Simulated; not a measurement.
**Simulated STM of Au(110)-(1x2)-Bi surface alloy**

Wanted: filled- and empty-state images of Au(110)-(1x2)-Bi surface alloy.

Calculated with an electronic-structure code; plane-wave DFT, LDA, built-in PAW, in the first sound run; inputs show where later runs differ.

## (1) The structure

The cell holds 10 atoms: 9 Au and 1 Bi. Its edges and angles: a = 8.160 Å, b = 2.885 Å, c = 23.262 Å, α = 90.0°, β = 90.0°, γ = 90.0°. Vacuum lies along c.

## (2) Relaxation

The structure is relaxed first, because levels and dipoles at a surface follow the positions of the outer atoms.

Contents of input.yaml:

```yaml
crystal:
  lattice:
    - [8.16, 0.0, 0.0]
    - [0.0, 2.8849956672, 0.0]
    - [0.0, 0.0, 23.2619913345]
  atoms:
    - { symbol: Au, position: [0.0, 0.0, 0.365402939] }
    - { symbol: Au, position: [0.5, 0.0, 0.365402939] }
    - { symbol: Au, position: [0.25, 0.5, 0.427413874] }
    - { symbol: Au, position: [0.75, 0.5, 0.427413874] }
    - { symbol: Au, position: [0.0, 0.0, 0.4894248091] }
    - { symbol: Au, position: [0.5, 0.0, 0.4894248091] }
    - { symbol: Au, position: [0.25, 0.5, 0.5514357441] }
    - { symbol: Au, position: [0.75, 0.5, 0.5514357441] }
    - { symbol: Au, position: [0.0, 0.0, 0.6134466791] }
    - { symbol: Bi, position: [0.5, 0.0, 0.634597061] }
kpoints:
  mp_grid: { grid: [4, 10, 1] }
hamiltonian:
  xc: lda
scf:
  occupations: { method: fermi_dirac, width: 0.1 }
  convergence: { dr2_threshold: 1.0e-08 }
efield:
  axis: 3
  dipole_correction: true
  ramp_position: 0.97
  ramp_width: 0.06
relax:
  f_tol: 0.015
  max_steps: 90
  constraints: [{ sites: [0, 1, 2, 3] }]
output:
  write_potential: true
  write_density: true
  volumetric_format: npy
```

Started as:

```bash
$ dft run input.yaml --threads 4 --pin off --max-ram 6144MiB --backend cpu --events-out ev --progress --plain --runs-dir out
```

Numbers of over 12 decimals in the logs are rounded to 6 here.

What it wrote:

```text
Engine: dft, aarch64-unknown-linux-gnu
Pseudopotentials: kind: paw
Pseudopotential: Au, paw, valence charge 19, recommended cutoff 420 eV (normal), Au.paw
Pseudopotential: Bi, paw, valence charge 15, recommended cutoff 420 eV (normal), Bi.paw
Functional definition: SPW92
  exchange = slater_x
  correlation = pw_c
Crystal: 10 atoms, lattice volume = 547.624 Å³
Basis set: ecut = 420 eV, 10711 PW (Γ)
Bands: 112, of which v1, the nominal top of the filled ones, is band 93 counted from 1 (92 counted from 0)
Symmetry: 4 space group operations
Space group: Pmm2 (ITA 25), of the structure as read, at distance tolerance 8.2e-5 Å
k-points: 18 of 40
Non-local potential: Au, projectors of the file, l = 0: 3, l = 1: 2, l = 2: 2, l = 3: 1
Non-local potential: Bi, projectors of the file, l = 0: 2, l = 1: 2, l = 2: 2, l = 3: 2
PAW form: soft (Blöchl's): semilocal exchange-correlation on the pseudo side does not see the compensation charge
PAW frozen core: Au, regenerated for the run's functional, and the local potential with it (the file was generated under x = pbe(κ = 0.804, μ = 0.219515), c = pbe(β = 0.066725))
PAW frozen core: Bi, regenerated for the run's functional, and the local potential with it (the file was generated under x = pbe(κ = 0.804, μ = 0.219515), c = pbe(β = 0.066725))
PAW one-centre angular grid: Au, 590 points (default); XC on 64 Gauss nodes
PAW one-centre angular grid: Bi, 590 points (default); XC on 64 Gauss nodes
Initial density: superposition of atomic densities (neutral atoms: chi_scale 0, normalization atom), corrected by the library's trained network
Initial wavefunctions: pseudopotential atomic-orbital guess
Functional: x = slater, c = lda
SCF iter   1: F=—  HF=-127866.439139 eV  |F-HF|=—  |Δ(HF+E_count)|=         —  Δρ=5.08e-3  dr2=3.29e-1  ethr=1.77e-3  p=0.065 e·Å  D=2.16e-2 V/Å  ΔV_dip=-0.50 eV  dr2_dipole=5.19e-2  V_vac-E_F(+/−)=4.48/4.99 eV  ⟨swp⟩=8.6  Hψ=8978  notcnv=0  defer=88
efield: sawtooth ramp at fractional position 0.9700 (set: `efield.ramp_position`, or a place that a band, a saddle search or an elastic batch's reference lends), width 0.0600; the density the first Hamiltonian is built on has a dipole p = 0.065 e·Å; the dipole correction subtracts the counter field D = 2.16e-2 V/Å, which shifts the + side's vacuum level by -0.50 eV against the − side's; the planar-averaged density in the ramp window peaks in size at 8.9e-6 e/Å³
preconditioner: auto → LDOS  [metal: Δε(μ)=0.016 eV  Ē_g=9.973 eV  σ=0.100 eV  W_gap=0.04  n_scr=82 (ndim 8)  ℏωp=16.9 eV  f_vac=0.608  D(μ)=5.04/eV (n_scr^D=22)  β→1.0]
SCF iter   2: F=—  HF=-127866.425682 eV  |F-HF|=—  |Δ(HF+E_count)|=   1.35e-2  Δρ=3.61e-3  dr2=7.42e-2  ethr=1.77e-4  p=0.132 e·Å  D=4.35e-2 V/Å  ΔV_dip=-1.01 eV  dr2_dipole=1.35e-3  V_vac-E_F(+/−)=4.44/5.45 eV  ⟨swp⟩=2.6  Hψ=3619  notcnv=0  defer=138
SCF iter   3: F=—  HF=-127866.407504 eV  |F-HF|=—  |Δ(HF+E_count)|=   1.82e-2  Δρ=1.35e-3  dr2=1.36e-2  ethr=3.99e-5  p=0.117 e·Å  D=3.88e-2 V/Å  ΔV_dip=-0.90 eV  dr2_dipole=9.84e-4  V_vac-E_F(+/−)=4.44/5.34 eV  ⟨swp⟩=2.2  Hψ=3578  notcnv=0  defer=138
SCF iter   4: F=—  HF=-127866.404260 eV  |F-HF|=—  |Δ(HF+E_count)|=   3.24e-3  Δρ=2.83e-4  dr2=1.02e-3  ethr=7.31e-6  p=0.123 e·Å  D=4.08e-2 V/Å  ΔV_dip=-0.95 eV  dr2_dipole=6.22e-5  V_vac-E_F(+/−)=4.43/5.38 eV  ⟨swp⟩=2.1  Hψ=2832  notcnv=0  defer=138
SCF iter   5: F=—  HF=-127866.404097 eV  |F-HF|=—  |Δ(HF+E_count)|=   1.63e-4  Δρ=7.78e-5  dr2=7.51e-5  ethr=5.48e-7  p=0.125 e·Å  D=4.14e-2 V/Å  ΔV_dip=-0.96 eV  dr2_dipole=5.75e-7  V_vac-E_F(+/−)=4.43/5.39 eV  ⟨swp⟩=2.1  Hψ=3089  notcnv=0  defer=138
SCF iter   6: F=—  HF=-127866.404121 eV  |F-HF|=—  |Δ(HF+E_count)|=   2.41e-5  Δρ=2.90e-5  dr2=1.09e-5  ethr=4.04e-8  p=0.126 e·Å  D=4.15e-2 V/Å  ΔV_dip=-0.97 eV  dr2_dipole=5.47e-7  V_vac-E_F(+/−)=4.43/5.39 eV  ⟨swp⟩=2.6  Hψ=3383  notcnv=0  defer=138
SCF iter   7: F=—  HF=-127866.403793 eV  |F-HF|=—  |Δ(HF+E_count)|=   3.28e-4  Δρ=9.71e-6  dr2=1.53e-6  ethr=5.85e-9  p=0.126 e·Å  D=4.16e-2 V/Å  ΔV_dip=-0.97 eV  dr2_dipole=1.17e-7  V_vac-E_F(+/−)=4.43/5.39 eV  ⟨swp⟩=2.1  Hψ=2896  notcnv=0  defer=133
SCF iter   8: F=—  HF=-127866.403793 eV  |F-HF|=—  |Δ(HF+E_count)|=   1.20e-7  Δρ=4.15e-6  dr2=2.01e-7  ethr=8.20e-10  p=0.126 e·Å  D=4.16e-2 V/Å  ΔV_dip=-0.97 eV  dr2_dipole=1.77e-9  V_vac-E_F(+/−)=4.42/5.39 eV  ⟨swp⟩=2.0  Hψ=2843  notcnv=0  defer=133
SCF iter   9: F=—  HF=-127866.403793 eV  |F-HF|=—  |Δ(HF+E_count)|=   4.64e-8  Δρ=1.43e-6  dr2=2.54e-8  ethr=1.08e-10  p=0.126 e·Å  D=4.16e-2 V/Å  ΔV_dip=-0.97 eV  dr2_dipole=2.85e-11  V_vac-E_F(+/−)=4.42/5.39 eV  ⟨swp⟩=2.1  Hψ=2898  notcnv=0  defer=133
SCF iter  10: F=-127866.403793 eV  HF=-127866.403793 eV  |F-HF|=3.06e-10  |Δ(HF+E_count)|=   1.89e-8  Δρ=4.39e-7  dr2=3.74e-9  ethr=5.38e-12  p=0.126 e·Å  D=4.16e-2 V/Å  ΔV_dip=-0.97 eV  dr2_dipole=3.55e-10  V_vac-E_F(+/−)=4.42/5.39 eV  ⟨swp⟩=10.3  Hψ=14491  notcnv=0
SCF 1 converged in 10 iterations: F = -127866.403793 eV  dr2 = 3.74e-9
  greatest PAW one-centre occupation: 1.003 electrons in one spin orbital (limit 2), on the Au atom at site 3 (counted from 0), in its partial waves of l = 0
relax step   1: F+E_penalty+E_count = -127866.40379298 eV  Δ(F+E_penalty+E_count) = +0.000e0 eV  max|allowed force component| = 9.792e-1 eV/Å  Δτ_max = 0.0000 Å  (10 SCF iters, accepted)
Initial density: handed on by an earlier stage of this run
Initial wavefunctions: those handed on with the density
iter 1 solved again at ethr=4.78e-5 eV; its pass at ethr=3.10e-3 eV (dr2=8.89e-2 eV) is discarded
SCF iter   1: F=—  HF=-127866.655078 eV  |F-HF|=—  |Δ(HF+E_count)|=         —  Δρ=3.33e-3  dr2=8.24e-2  ethr=4.78e-5  p=0.126 e·Å  D=4.16e-2 V/Å  ΔV_dip=-0.97 eV  dr2_dipole=1.68e-2  V_vac-E_F(+/−)=4.39/5.36 eV  ⟨swp⟩=2.0  Hψ=8398  notcnv=0  defer=125
efield: sawtooth ramp at fractional position 0.9700 (set: `efield.ramp_position`, or a place that a band, a saddle search or an elastic batch's reference lends), width 0.0600; the density the first Hamiltonian is built on has a dipole p = 0.126 e·Å; the dipole correction subtracts the counter field D = 4.16e-2 V/Å, which shifts the + side's vacuum level by -0.97 eV against the − side's; the planar-averaged density in the ramp window peaks in size at 6.7e-6 e/Å³
preconditioner: auto → LDOS  [metal: Δε(μ)=0.032 eV  Ē_g=10.153 eV  σ=0.100 eV  W_gap=0.08  n_scr=82 (ndim 8)  ℏωp=16.9 eV  f_vac=0.615  D(μ)=4.79/eV (n_scr^D=22)  β→1.0]
[...]
SCF iter   6: F=—  HF=-127866.678834 eV  |F-HF|=—  |Δ(HF+E_count)|=   8.87e-8  Δρ=2.26e-5  dr2=8.65e-6  ethr=5.57e-8  p=0.130 e·Å  D=4.29e-2 V/Å  ΔV_dip=-1.00 eV  dr2_dipole=3.57e-7  V_vac-E_F(+/−)=4.38/5.38 eV  ⟨swp⟩=2.0  Hψ=3064  notcnv=0  defer=133
SCF iter   7: F=—  HF=-127866.678489 eV  |F-HF|=—  |Δ(HF+E_count)|=   3.45e-4  Δρ=5.43e-6  dr2=2.88e-7  ethr=4.65e-9  p=0.130 e·Å  D=4.28e-2 V/Å  ΔV_dip=-1.00 eV  dr2_dipole=2.71e-9  V_vac-E_F(+/−)=4.38/5.38 eV  ⟨swp⟩=2.1  Hψ=3014  notcnv=0  defer=125
SCF iter   8: F=—  HF=-127866.678489 eV  |F-HF|=—  |Δ(HF+E_count)|=   5.85e-8  Δρ=1.97e-6  dr2=5.09e-8  ethr=1.55e-10  p=0.130 e·Å  D=4.28e-2 V/Å  ΔV_dip=-1.00 eV  dr2_dipole=3.63e-10  V_vac-E_F(+/−)=4.38/5.38 eV  ⟨swp⟩=2.6  Hψ=3748  notcnv=0  defer=125
SCF iter   9: F=-127866.678489 eV  HF=-127866.678489 eV  |F-HF|=2.95e-9  |Δ(HF+E_count)|=   1.88e-8  Δρ=6.90e-7  dr2=5.61e-9  ethr=5.38e-12  p=0.130 e·Å  D=4.28e-2 V/Å  ΔV_dip=-1.00 eV  dr2_dipole=5.21e-10  V_vac-E_F(+/−)=4.38/5.38 eV  ⟨swp⟩=11.0  Hψ=14721  notcnv=0
SCF 3 converged in 9 iterations: F = -127866.678489 eV  dr2 = 5.61e-9
relax step   3: F+E_penalty+E_count = -127866.67848906 eV  Δ(F+E_penalty+E_count) = -3.616e-2 eV  max|allowed force component| = 1.867e-1 eV/Å  Δτ_max = 0.1944 Å  (9 SCF iters, accepted)
[...]
relax step   4: F+E_penalty+E_count = -127866.68310072 eV  Δ(F+E_penalty+E_count) = -4.612e-3 eV  max|allowed force component| = 4.538e-2 eV/Å  Δτ_max = 0.0401 Å  (7 SCF iters, accepted)
SCF iter   1: F=—  HF=-127866.683752 eV  |F-HF|=—  |Δ(HF+E_count)|=         —  Δρ=1.80e-4  dr2=1.43e-4  ethr=4.51e-7  p=0.130 e·Å  D=4.30e-2 V/Å  ΔV_dip=-1.00 eV  dr2_dipole=4.76e-6  V_vac-E_F(+/−)=4.38/5.38 eV  ⟨swp⟩=3.3  Hψ=5317  notcnv=0  defer=135
efield: sawtooth ramp at fractional position 0.9700 (set: `efield.ramp_position`, or a place that a band, a saddle search or an elastic batch's reference lends), width 0.0600; the density the first Hamiltonian is built on has a dipole p = 0.130 e·Å; the dipole correction subtracts the counter field D = 4.30e-2 V/Å, which shifts the + side's vacuum level by -1.00 eV against the − side's; the planar-averaged density in the ramp window peaks in size at 1.6e-6 e/Å³
preconditioner: auto → LDOS  [metal: Δε(μ)=0.046 eV  Ē_g=10.234 eV  σ=0.100 eV  W_gap=0.11  n_scr=82 (ndim 8)  ℏωp=16.9 eV  f_vac=0.620  D(μ)=4.32/eV (n_scr^D=22)  β→1.0]
SCF iter   2: F=—  HF=-127866.683735 eV  |F-HF|=—  |Δ(HF+E_count)|=   1.64e-5  Δρ=1.01e-4  dr2=1.57e-4  ethr=7.69e-8  p=0.131 e·Å  D=4.32e-2 V/Å  ΔV_dip=-1.00 eV  dr2_dipole=1.01e-5  V_vac-E_F(+/−)=4.38/5.38 eV  ⟨swp⟩=2.2  Hψ=3873  notcnv=0  defer=135
SCF iter   3: F=—  HF=-127866.683704 eV  |F-HF|=—  |Δ(HF+E_count)|=   3.16e-5  Δρ=2.46e-5  dr2=6.17e-6  ethr=7.69e-8  p=0.130 e·Å  D=4.31e-2 V/Å  ΔV_dip=-1.00 eV  dr2_dipole=9.77e-10  V_vac-E_F(+/−)=4.38/5.38 eV  ⟨swp⟩=2.0  Hψ=3037  notcnv=0  defer=135
SCF iter   4: F=—  HF=-127866.683386 eV  |F-HF|=—  |Δ(HF+E_count)|=   3.18e-4  Δρ=6.23e-6  dr2=4.35e-7  ethr=3.32e-9  p=0.130 e·Å  D=4.31e-2 V/Å  ΔV_dip=-1.00 eV  dr2_dipole=2.07e-10  V_vac-E_F(+/−)=4.38/5.38 eV  ⟨swp⟩=3.0  Hψ=3817  notcnv=0  defer=135
SCF iter   5: F=—  HF=-127866.683386 eV  |F-HF|=—  |Δ(HF+E_count)|=   3.75e-8  Δρ=1.85e-6  dr2=3.30e-8  ethr=2.34e-10  p=0.130 e·Å  D=4.31e-2 V/Å  ΔV_dip=-1.00 eV  dr2_dipole=8.60e-12  V_vac-E_F(+/−)=4.38/5.38 eV  ⟨swp⟩=2.1  Hψ=2838  notcnv=0  defer=135
SCF iter   6: F=-127866.683386 eV  HF=-127866.683386 eV  |F-HF|=4.48e-9  |Δ(HF+E_count)|=   9.91e-9  Δρ=6.00e-7  dr2=3.71e-9  ethr=5.38e-12  p=0.130 e·Å  D=4.31e-2 V/Å  ΔV_dip=-1.00 eV  dr2_dipole=1.30e-13  V_vac-E_F(+/−)=4.38/5.38 eV  ⟨swp⟩=11.0  Hψ=14651  notcnv=0
SCF 5 converged in 6 iterations: F = -127866.683386 eV  dr2 = 3.71e-9
relax step   5: F+E_penalty+E_count = -127866.68338573 eV  Δ(F+E_penalty+E_count) = -2.850e-4 eV  max|allowed force component| = 4.760e-3 eV/Å  Δτ_max = 0.0049 Å  (6 SCF iters, accepted)
NSCF: frozen V_eff on 18 k-points
the band table was solved once a step of the walk had ended and its energy, with any forces and stress, was formed, with the checks that follow a solve (10826 applications of the Hamiltonian). They found nothing against the state; the energy, forces and stress were not computed again (output.eigenvalues in the input reference)
WARN: The output density's exchange-correlation potential varies sharply where the density is thin. Do not read a vacuum level from v_tot or v_xc, or from such a field of the output density. On a cell that repeats whose density bears no net charge and no dipole along the vacuum's axis use v_es (v_loc + v_h of the components); under efield.dipole_correction with no amplitude use v_es + v_field, which holds any externa [...]
SCF converged after 6 iterations
Free energy (F): -127866.683386 eV
Harris-Foulkes:  -127866.683386 eV  (|F-HF|=4.48e-9)
Internal energy: -127866.547904 eV  (E = F + TS)
E sigma→0 (E₀):  -127866.615645 eV
Entropy (-TS):   -0.135482 eV (-13.548 meV/atom)
Fermi energy:    3.043509 eV
Dipole field:    D = 0.043092 V/Å  (p = 0.130411 e·Å, saw-weighted, corrected)
Work function:   Φ+ = 4.3782 eV   Φ− = 5.3806 eV
Levels:          The Fermi level and band energies are counted from a zero that moves with the ramp; work functions are not
--- Per-component energies (eV) ---
  E_band       = -5045.217978
  E_kinetic    = 5749.217708
  E_local      = -267533.545880  (includes V_loc(G=0)·N_el)
  E_nonlocal   = 1297.740195
  E_hartree    = 130824.617622
  E_xc         = -2186.495487
  E_vxc        = -2613.968995  (∫ρ·V_xc dr)
  E_paw        = -95165.728912  (= ΣΔE_a)
  E_vpaw       = -3596.495668  (= ΣTr[D̂ρ^β])
  E_aug_tail   = 0.011444  (compensation charges beyond the density's cutoff)
  E_efield     = 0.002810  (sawtooth field / dipole correction)
  E_vefield    = 2.596007  (∫n·V_field dr)
  E_ewald      = 99142.933023
  E_core_change = 4.699574  (= ΣΔE_core)
  E_smearing   = -0.135482  (= −TS)
  E_closure    = -0.000000  (closes the sum)
  Σ components = -127866.683386   (vs F -127866.683386, Δ=0.00e0)
--- Forces (eV/Å), atoms counted from 1 ---
  atom   1  Au     0.00000000     0.00000000     0.55101948
  atom   2  Au    -0.00000000     0.00000000     0.77394435
  atom   3  Au     0.11025765    -0.00000000    -0.65860025
  atom   4  Au    -0.11025765     0.00000000    -0.65860025
  atom   5  Au    -0.00000000    -0.00000000     0.00210769
  atom   6  Au    -0.00000000     0.00000000    -0.00004292
  atom   7  Au    -0.00476005    -0.00000000    -0.00135603
  atom   8  Au     0.00476005     0.00000000    -0.00135603
  atom   9  Au    -0.00000000     0.00000000    -0.00473462
  atom  10  Bi    -0.00000000     0.00000000    -0.00178413
  max |Σ_I F_I| component: 5.97e-4 eV/Å
--- Band table (eV; the first three rows and the last of 18) ---
  k-point 0: bands = [... 89 lower, 1.1610, 1.1665, 1.3199, 1.4564, 1.9621, 2.5075, 3.5492, 4.0735, ... 15 higher]
  k-point 1: bands = [... 89 lower, 1.1642, 1.2384, 1.5855, 1.6884, 2.1408, 3.1891, 3.7116, 4.3347, ... 15 higher]
  k-point 2: bands = [... 89 lower, 1.2813, 1.4494, 2.0636, 2.3305, 2.6190, 4.0678, 4.2462, 4.9863, ... 15 higher]
  k-point 17: bands = [... 89 lower, 3.0870, 3.0915, 3.3616, 4.2557, 4.2625, 4.2712, 5.3403, 6.0336, ... 15 higher]
--- Relaxed structure (5 steps of the walk, 5 accepted, 0 SCFs on fresh bases) ---
  F+E_penalty+E_count = -127866.68338573 eV   max|allowed force component| = 4.760e-3 eV/Å
  atoms:
    - { symbol: Au, position: [0.0, 0.0, 0.365402939] }
    - { symbol: Au, position: [0.5, 0.0, 0.365402939] }
    - { symbol: Au, position: [0.25, 0.500000, 0.427413874] }
    - { symbol: Au, position: [0.750000, 0.500000, 0.427413874] }
    - { symbol: Au, position: [0, 0, 0.485663] }
    - { symbol: Au, position: [0.5, 0, 0.489604] }
    - { symbol: Au, position: [0.249605, 0.500000, 0.551846] }
    - { symbol: Au, position: [0.750395, 0.500000, 0.551846] }
    - { symbol: Au, position: [0, 0, 0.604933] }
    - { symbol: Bi, position: [0.5, 0, 0.619656] }
```

Run time: 2.5 min. Hardware: 4 threads of Arm Neoverse V1, shared host; peak memory 1.8 GiB.

The steps of the relaxation:

| step | energy less that of the first step (eV) | largest force component (eV/Å) |
| --- | --- | --- |
| 1 | 0.0000 | 0.9792 |
| 2 | -0.2385 | 0.3968 |
| 3 | -0.2747 | 0.1867 |
| 4 | -0.2793 | 0.0454 |
| 5 | -0.2796 | 0.0048 |

Forces are held to the 4 operations that the run works with; a distortion that breaks them can't arise in this run.

The atoms that moved most (Å):

| atom | dx | dy | dz | length |
| --- | --- | --- | --- | --- |
| Bi10 | 0.000 | 0.000 | -0.348 | 0.348 |
| Au9 | 0.000 | 0.000 | -0.198 | 0.198 |
| Au5 | 0.000 | 0.000 | -0.088 | 0.088 |
| Au8 | 0.003 | 0.000 | 0.010 | 0.010 |
| Au7 | -0.003 | 0.000 | 0.010 | 0.010 |

Numbers from this step:

* energy at zero smearing: -127866.6156 eV
* work function, upper face: 4.378 eV
* work function, lower face: 5.381 eV
* dipole along the normal: 0.1304 e·Å
* step between the vacuum levels: -1.002 eV

The relaxation took 5 steps and lowered the energy by 0.28 eV; the largest force on the free atoms ends at 0.0048 eV/Å.

The work function of the upper face is 4.38 eV.

(Continued in part 2 of 4.)

[Logs are printed without paths, hosts, clocks, repeated set-up lines and the standing remarks that a program may print on its own settings, such as how far it seeks lower states.]

[Hosts, paths, dates, database ids (printed as entryN), source tags and the programs' standing remarks are cut or masked in the printed files.]
